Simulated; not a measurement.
Records of electronic-structure calculations.

Be(0001)/C(100) interface (272 atoms): geometry optimisation. The cell holds 272 atoms: 112 Be and 160 C. Its edges and angles: a = 15.952 Å, b = 7.976 Å, c = 15.190 Å, α = 90.0°, β = 90.0°, γ = 90.0°. It derives from Be and C. hcp Be(0001), 2 repeat layers, 28 surface cells, strained -0.31 and +0.72 %; diamond-structure C(100), 4 layers, 20 cells, -0.00 and +0.00 %; outer planes 1.79 A apart and 1.79 A at the second interface of the periodic stack, displaced by a Gaussian of 0.02 A; then relaxed. Regions: Be, 112 atoms (112 Be); C, 160 atoms (160 C). The structure's axis is c. The calculation used Kohn-Sham DFT, PBEsol, PAW (set soft_2), plane waves, with cutoff 420 eV, 1×2×1 k-mesh, Fermi-Dirac occupations, smearing width 0.025 eV, threads 4, repeats 1×1×1 in one of its runs. The energy change in the relaxation is -88.31 meV/atom and the r.m.s. displacement is 0.256 Å. The largest displacement is 1.055 Å, the free energy per atom is -182.0467 eV/atom and the density is 2.518 g/cm³. The pressure is -10.59 GPa, the r.m.s. force component is 0.00849 eV/Å and the wall time of the 3 DFT runs is 36 min. It took 3 runs, 36 min in all on 4 threads of Intel Xeon Platinum 8375C at 2.90GHz (Ice Lake), shared host (the runs of this entry). Relaxation lowers the energy by 88.3 meV/atom and moves atoms by 0.26 Å r.m.s.; the r.m.s. force component goes from 0.88 to 0.0085 eV/Å. From the first step to the last the energy fell by 24.019 eV, and the largest move was 1.06 Å (Be65). The program's warnings: gemm arenas ram narrowed and slots ram shed. 3 levels are partly filled, by over 2 % (on the run's k-points): at this level the cell shows no clear gap. Levels of broken or missing bonds inside a gap of the host would look the same. The host structure and its lattice constant were typed by rule, without a check against the phase diagram.

[Hosts, paths, dates, database ids (printed as entryN), source tags and the programs' standing remarks are cut or masked in the printed files.]
